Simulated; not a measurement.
## InCl3 monolayer in a perpendicular field

Aim: how the InCl3 monolayer screens a field along its normal, and what the field does to its bands. A positive field points along +c.

Main program and level: unnamed code; plane-wave DFT, PBE-D3(BJ), built-in PAW (set soft_1); PAW set soft_1.

Most raw output is cut from this account.

### 1. The starting structure

The cell holds 8 atoms: 6 Cl and 2 In. Cell: a = 6.052 Å, b = 6.052 Å, c = 36.559 Å, α = 90.0°, β = 90.0°, γ = 120.0°. Vacuum lies along c.

### 2. Relaxation

The starting cell is a guess, so the in-plane lattice and the atoms are relaxed first, with the slab cut off from its images along the normal.

The input, input.yaml:

```yaml
crystal:
  lattice:
    - [6.0515, 0.0, 0.0]
    - [-3.02575, 5.240752731, 0.0]
    - [0.0, 0.0, 36.5594840013]
  atoms:
    - { symbol: Cl, position: [0.64, 0.0, 0.4622603535] }
    - { symbol: Cl, position: [0.0, 0.64, 0.4622603535] }
    - { symbol: Cl, position: [0.36, 0.36, 0.4622603535] }
    - { symbol: In, position: [0.3333333333, 0.6666666667, 0.5] }
    - { symbol: In, position: [0.6666666667, 0.3333333333, 0.5] }
    - { symbol: Cl, position: [0.36, 0.0, 0.5377396465] }
    - { symbol: Cl, position: [0.0, 0.36, 0.5377396465] }
    - { symbol: Cl, position: [0.64, 0.64, 0.5377396465] }
  periodic: [true, true, false]
kpoints:
  mp_grid: { grid: [6, 6, 1] }
hamiltonian:
  xc: pbe
  dispersion: d3bj
  pseudopotentials: { kind: paw, paw: { folder: soft_1 } }
scf:
  occupations: { method: fermi_dirac, width: 0.05 }
  convergence: { dr2_threshold: 1.0e-09 }
relax:
  f_tol: 0.004
  max_steps: 90
  cell: {}
output:
  write_potential: true
  write_density: true
  volumetric_format: npy
```

On the command line:

```
$ dft run input.yaml --threads 2 --pin off --max-ram 3072MiB --backend cpu --events-out ev --progress --plain --runs-dir out
```

The job ended after 68 s (2 threads of Intel Xeon Platinum 8488C (Sapphire Rapids), shared host; peak memory 1.4 GiB; 2.2 min of CPU time).

Relaxation path:

```csv
step,energy less that of the first step (eV),largest force component (eV/Å),volume (Å³)
1,0.0000,1.9698,1159.46
2,-1.5442,0.1893,1229.63
3,-1.6418,0.0686,1285.96
4,-1.6625,0.0313,1318.63
5,-1.6634,0.0043,1325.16
6,-1.6634,0.0001,1325.42
7*,-1.6654,0.0000,1325.42
```

Relaxation steps marked * repeat the geometry before them on a plane-wave basis chosen anew for their cell, so energy and pressure can jump there.

The run keeps the 12 symmetry operations that it works with, so distortions that break them were not tested.

```csv
cell as run,before,after,change
a (Å),6.052,6.470,+6.9 %
b (Å),6.052,6.470,+6.9 %
```

The atoms that moved most (Å, along periodic axes as changes of fractional coordinates times the final cell, across vacuum about the mean position):

```csv
atom,dx,dy,dz,length
Cl3,-0.020,-0.034,-0.079,0.088
Cl1,0.039,0.000,-0.079,0.088
Cl2,-0.020,0.034,-0.079,0.088
Cl6,-0.039,0.000,0.079,0.088
Cl7,0.020,-0.034,0.079,0.088
Cl8,0.020,0.034,0.079,0.088
```

This step gave:

```yaml
gap_on_the_k_mesh: 3.860 eV
```

The lattice constant a goes from 6.052 to 6.470 Å.

### 3. Single point, field 0

A sawtooth potential applies the field, turning back in the middle of the vacuum. With the dipole correction the typed value is the field outside the slab. The induced dipole is small, so the SCF threshold is tight.

The cell differs from the one that the last finished run ended in (c 36.559 → 20.917 Å).

The input, input.yaml:

```yaml
crystal:
  lattice:
    - [6.4701112172, 0.0, 0.0]
    - [-3.2350556086, 5.6032806794, 0.0]
    - [0.0, 0.0, 20.9165877248]
  atoms:
    - { symbol: Cl, position: [0.6460288324, 0.0, 0.4302805084] }
    - { symbol: Cl, position: [0.0, 0.6460288324, 0.4302805084] }
    - { symbol: Cl, position: [0.3539711676, 0.3539711676, 0.4302805084] }
    - { symbol: In, position: [0.3333333333, 0.6666666667, 0.5] }
    - { symbol: In, position: [0.6666666667, 0.3333333333, 0.5] }
    - { symbol: Cl, position: [0.3539711676, 0.0, 0.5697194916] }
    - { symbol: Cl, position: [0.0, 0.3539711676, 0.5697194916] }
    - { symbol: Cl, position: [0.6460288324, 0.6460288324, 0.5697194916] }
kpoints:
  mp_grid: { grid: [12, 12, 1] }
  band_path:
    path: [[0, 0, 0], [0.5, 0, 0], [0.33333333, 0.33333333, 0], [0, 0, 0]]
    npoints: 16
hamiltonian:
  xc: pbe
  dispersion: d3bj
  pseudopotentials: { kind: paw, paw: { folder: soft_1 } }
scf:
  occupations: { method: fermi_dirac, width: 0.02585 }
  convergence: { dr2_threshold: 1.0e-10 }
efield:
  axis: 3
  dipole_correction: true
  ramp_position: 0.97
  ramp_width: 0.06
  amplitude: 0
output:
  dos: { projected: true, e_range: [-6, 5] }
  write_potential: true
  write_density: true
  volumetric_format: npy
  elf: true
```

It took 43 s on 2 threads; peak memory 1.4 GiB; 84 s of CPU time.

Numbers from this step:

- gap on the k-mesh: 3.851 eV
- dipole along the normal: 1.28e-7 e·Å
- gap along the path: 3.849 eV
- smallest direct gap along the path: 3.869 eV
- ionisation energy, upper face: 8.163 eV
- electron affinity, upper face: 4.314 eV
- gap, the smaller of path and mesh: 3.849 eV

Running mean over a fixed 2.8 Å (it still follows the layers) of the planar mean; the ramp of the sawtooth is left out. Electron's electrostatic potential energy less the Fermi level against z:

z (Å), electron's electrostatic potential energy less the Fermi level (eV) and a bar from the least value:
```
     2.91       6.19 ##############################
     3.34       6.19 ##############################
     3.78       6.19 ##############################
     4.07       6.19 ##############################
     4.50       6.19 ##############################
     4.94       6.19 ##############################
     5.37       6.19 ##############################
     5.81       6.19 ##############################
     6.10       6.17 ##############################
     6.54       6.09 ##############################
     6.97       5.73 #############################
     7.41       4.60 #########################
     7.84       3.01 ####################
     8.28       1.52 ###############
     8.57       0.65 ############
     9.01      -0.79 #######
     9.44      -2.18 ###
     9.88      -2.94 
    10.31      -3.07 
    10.60      -3.07 
    11.04      -2.94 
    11.48      -2.18 ###
    11.91      -0.79 #######
    12.35       0.65 ############
    12.64       1.52 ###############
    13.07       3.01 ####################
    13.51       4.60 #########################
    13.94       5.73 #############################
    14.38       6.09 ##############################
    14.82       6.17 ##############################
    15.11       6.19 ##############################
    15.54       6.19 ##############################
    15.98       6.19 ##############################
    16.41       6.19 ##############################
    16.85       6.19 ##############################
    17.14       6.19 ##############################
    17.58       6.19 ##############################
    18.01       6.19 ##############################
```

The density of states has structure finer than the step of the table below, so its rows give means over 0.25 eV, whole bins alone (the curve runs from -6 to 3.87 eV). Peaks (eV: height): -2.440: 39.0, -2.390: 44.0, -2.330: 31.5, -2.220: 36.7, -2.110: 43.9, -2.000: 41.7, 2.190: 29.3.

The density of states by energy, zero at the Fermi level of the run, which the smearing sets inside the gap; means over each step:

```csv
energy (eV),density of states (states/eV a cell)
-5.75,3.73
-5.50,0
-5.25,0
-5.00,0
-4.75,3.64
-4.50,7.80
-4.25,6.55
-4.00,7.18
-3.75,7.26
-3.50,5.88
-3.25,4.69
-3.00,8.74
-2.75,8.60
-2.50,22.4
-2.25,21.8
-2.00,18.9
-1.75,0
-1.50,0
-1.25,0
-1.00,0
-0.75,0
-0.50,0
-0.25,0
0.00,0
0.25,0
0.50,0
0.75,0
1.00,0
1.25,0
1.50,0
1.75,0.00137
2.00,1.66
2.25,14.9
2.50,0.0882
2.75,0
```

Projected DOS per atom over height of the atomic layer and energy from the Fermi level. Layers: Cl3 In2 Cl3 from below.

Ten even steps from '_' (0.00 states/eV) to '@' (4.07 states/eV), each cell a mean:
```
______
______
______
..++..
______
______
______
______
______
______
______
______
______
@@__@@
**__**
::__::
..__..
::..::
::..::
______
______
......
```
Columns: height of the atomic layer (Å) from 9 to 11.9; rows upwards: energy from the Fermi level (eV) from -5.96 to 3.85.

The electronic bands at the labelled points (eV, zero at the Fermi level of the run, which the smearing sets inside the gap):

```csv
point,band 31,band 32,band 33,band 34,band 35,band 36,band 37,band 38
Γ,-2.09,-2.09,-1.99,-1.99,1.88,2.34,4.63,5.80
halfway,-2.22,-2.15,-2.05,-2.03,2.14,2.31,5.13,5.59
M,-2.22,-2.20,-2.12,-1.99,2.17,2.38,5.30,5.60
halfway,-2.27,-2.10,-2.09,-1.97,2.19,2.32,5.28,5.31
K,-2.31,-2.08,-1.99,-1.99,2.24,2.24,5.20,5.20
halfway,-2.24,-2.14,-2.09,-1.98,2.19,2.29,5.15,5.63
Γ,-2.09,-2.09,-1.99,-1.99,1.88,2.34,4.63,5.80
```

Valence density in the ca plane at fractional y = 0.333, with atoms of Cl and In within 0.2 Å of it. It is the smooth field of the valence electrons, not physical close to the nuclei.

Ten steps, logarithmic in the rise over the least value, from '0' (0.00 × 1e0 e/Å³) to '9' (9.50 × 1e0 e/Å³), each cell a mean:
```
00000000000000000000000013565654100000000000
00000000000000000000001112456543100000000000
00000000000000000000111233344431000000000000
00000000000000000000113566432210000000000000
00000000000000000000125898631100000000000000
00000000000000000000125899731000000000000000
00000000000000000000124788631000000000000000
00000000000000000012233565321000000000000000
00000000000000000124444322111000000000000000
00000000000000000245665321100000000000000000
00000000000000001256555421000000000000000000
00000000000000000256565320000000000000000000
00000000000000000235654310000000000000000000
00000000000000000123433111112110000000000000
00000000000000000001111111234431000000000000
00000000000000000000000012456653100000000000
00000000000000000000000013565554100000000000
```
Columns run along c (16.0 Å, from fractional 0.08 to 0.85 of the cell), rows up along a (6.5 Å). Atoms in or near the plane, at fractional coordinates: Cl at (0.43, 0.35), In at (0.50, 0.67), Cl at (0.57, 0.00).

ELF in the ca plane at fractional y = 0.333, with atoms of Cl and In within 0.2 Å of it. It is the smooth field of the valence electrons, not physical close to the nuclei.

Ten even steps from '0' (0.00) to '9' (0.89), each cell a mean:
```
00000000000000000000000026984799842000000000
00000000000000000000000014899999631000000000
00000000000000000000001112478886410000000000
00000000000000000000011222224432100000000000
00000000000000000000012100111000000000000000
00000000000000000000012000121000000000000000
00000000000000000001112100211000000000000000
00000000000000001245542222210000000000000000
00000000000000013688986311100000000000000000
00000000000000025899889731000000000000000000
00000000000000136998469841000000000000000000
00000000000000136898569840000000000000000000
00000000000000025799999730001100000000000000
00000000000000012578997410256643100000000000
00000000000000000134553102799987420000000000
00000000000000000000000016999999631000000000
00000000000000000000000027984699842000000000
```
Columns run along c (16.0 Å, from fractional 0.08 to 0.85 of the cell), rows up along a (6.5 Å). Atoms in or near the plane, at fractional coordinates: Cl at (0.43, 0.35), In at (0.50, 0.67), Cl at (0.57, 0.00).

Electrostatic potential energy in the ca plane at fractional y = 0.333, with atoms of Cl and In within 0.2 Å of it. With pseudopotentials it is smooth inside the atoms' cores, unlike the true potential.

Values in eV, 9 rows by 16 columns, each cell a mean:
```
  3   3   3   3   3   3   3   1  -1 -11 -37  -6   3   3   3   3
  3   3   3   3   3   3   2   0 -13 -14  -6   1   3   3   3   3
  3   3   3   3   3   3   2  -3 -34 -34  -3   2   3   3   3   3
  3   3   3   3   3   3   2  -3 -31 -31  -2   2   3   3   3   3
  3   3   3   3   3   3   0 -13  -9  -7   0   2   3   3   3   3
  3   3   3   3   3   3  -9 -40 -13   0   2   3   3   3   3   3
  3   3   3   3   3   3  -4 -32  -7   1   2   2   3   3   3   3
  3   3   3   3   3   3   2  -1   0   0  -6   1   3   3   3   3
  3   3   3   3   3   3   3   2   1 -11 -38  -7   3   3   3   3
```
Columns run along c (16.0 Å, from fractional 0.08 to 0.85 of the cell; values clipped at the 3rd and 97th percentile), rows up along a (6.5 Å). Atoms in or near the plane, at fractional coordinates: Cl at (0.43, 0.35), In at (0.50, 0.67), Cl at (0.57, 0.00).

The gap is 3.85 eV, with the valence edge 8.16 eV and the conduction edge 4.31 eV under the upper vacuum level.

### 4. Single point, field 0.1 V/Å

input.yaml: that of step 3 with these lines changed.

```diff
@@ -29,7 +29,6 @@
   dipole_correction: true
-  ramp_position: 0.97
-  ramp_width: 0.06
-  amplitude: 0
+  ramp_position: 0.9388
+  ramp_width: 0.1224
+  amplitude: 0.1
 output:
-  dos: { projected: true, e_range: [-6, 5] }
   write_potential: true
@@ -37,2 +36 @@
   volumetric_format: npy
-  elf: true
```

Wall time 40 s (2 threads); peak memory 1.2 GiB; 80 s of CPU time.

The dipole is 0.0805 e·Å, and the gap 3.845 eV.

### 5. Atoms held, field -0.1 V/Å

input.yaml: that of step 4 with these lines changed.

```diff
@@ -31,3 +31,3 @@
   ramp_width: 0.1224
-  amplitude: 0.1
+  amplitude: -0.1
 output:
```

Wall time 40 s (2 threads); peak memory 1.2 GiB; 79 s of CPU time.

The dipole is -0.0805 e·Å, and the gap 3.845 eV.

### 6. Response, atoms held

This step: plane-wave DFT, PBE-D3(BJ), built-in PAW (set soft_1); response to a field along the normal, atoms held; PAW set soft_1.

The dipoles give the slope, and the difference of two potentials shows where the field is screened.

This step gave:

| Item | Value |
| --- | --- |
| equivalent conductor thickness p/(ε₀AE) | 4.018 Å |
| distance between the outer atoms | 2.917 Å |

The dipole of the cell by applied field:

```csv
applied field (V/Å),dipole of the cell (e·Å)
-0.1000,-0.0805
0.0000,1.3e-7
0.1000,0.0805
```

Local field over the applied field, running mean. From the potentials at -0.1 and 0.1 V/Å; running mean over 2.5 Å. Local field over applied field against z:

z (Å), local field over applied field and a bar from the least value:
```
      4.5      1.000 ##############################
      5.0      0.999 ##############################
      5.5      0.996 ##############################
      6.0      0.986 #############################
      6.5      0.955 ############################
      7.0      0.879 #########################
      7.5      0.745 ####################
      8.0      0.582 ##############
      8.5      0.423 ########
      9.0      0.301 ###
      9.5      0.235 #
     10.0      0.214 
     10.5      0.208 
     11.0      0.216 
     11.5      0.242 #
     12.0      0.318 ####
     12.5      0.447 #########
     13.0      0.610 ###############
     13.5      0.770 #####################
     14.0      0.895 ##########################
     14.5      0.963 #############################
     15.0      0.988 ##############################
     15.5      0.997 ##############################
     16.0      0.999 ##############################
     16.5      1.000 ##############################
```

Electrons, planar mean, per unit field. The induced electron density by z:

```csv
z (Å),induced electron density (e/Å³ per V/Å)
4.07,2.8e-7
4.36,6.4e-7
4.79,2.1e-6
5.08,4.8e-6
5.52,1.6e-5
5.81,3.4e-5
6.10,7.1e-5
6.54,2.1e-4
6.83,4.2e-4
7.12,7.9e-4
7.55,0.00187
7.84,0.00291
8.28,0.00356
8.57,0.00238
8.86,0.00116
9.30,2.5e-4
9.59,-8.4e-4
9.88,-0.00138
10.31,-3.7e-4
10.60,3.7e-4
11.04,0.00138
11.33,8.4e-4
11.62,-2.5e-4
12.06,-0.00116
12.35,-0.00238
12.64,-0.00356
13.07,-0.00291
13.36,-0.00187
13.80,-7.9e-4
14.09,-4.2e-4
14.38,-2.1e-4
14.82,-7.1e-5
15.11,-3.4e-5
15.40,-1.6e-5
15.83,-4.8e-6
16.12,-2.1e-6
16.56,-6.4e-7
16.85,-2.8e-7
```

The smaller of the gaps on the path and on the k-mesh, counted as 0 under 0.03 eV; in a wide-gap layer a fall can come from a state in the tilted vacuum. The gap stays at 3.85 eV for applied field from -0.1 to 0.1 V/Å.

By hand: between -0.1 and 0.1 V/Å the dipole changes by 0.1610 e·Å, a slope of 0.8050 e·Å²/V. A perfect conductor of thickness t has p = ε₀AEt, so t = 180.95 × 0.8050 / 36.254 = 4.02 Å (e/ε₀ = 180.95 V·Å, A in Å²).

The induced dipole is that of a conductor 4.02 Å thick.

### 7. Results

```yaml
gap_without_field: 3.85 eV
ionisation_energy_upper_face: 8.16 eV
electron_affinity_upper_face: 4.31 eV
equivalent_conductor_thickness_atoms_held: 4.02 Å
```

In words: The induced dipole equals that of a perfect conductor 4.02 Å thick, while the outer atoms lie 2.92 Å apart; an out-of-plane ε follows only once a thickness t is chosen, by 1 − 1/ε = 4.02 Å / t. The gap stays within 0.01 eV of 3.85 eV over the fields run, up to 0.1 V/Å in size. Semilocal functionals give gaps that are too small, and excitons are not included. Spin-orbit coupling is left out, which matters for the bands of elements this heavy.

[Logs are printed without paths, hosts, clocks, repeated set-up lines and the standing remarks that a program may print on its own settings, such as how far it seeks lower states.]

[Hosts, paths, dates, database ids (printed as entryN), source tags and the programs' standing remarks are cut or masked in the printed files.]

[Maps of the electrostatic potential energy from the program leave out the sawtooth potential of an applied field or a dipole correction, so their vacuum need not be flat; planar profiles and work functions include it.]

[The density of states shown here was stored with 400 of the rows of the run's finer table, so its peaks can read low, often by over a quarter, or be missed, and its means over a window can be off by a tenth or more.]
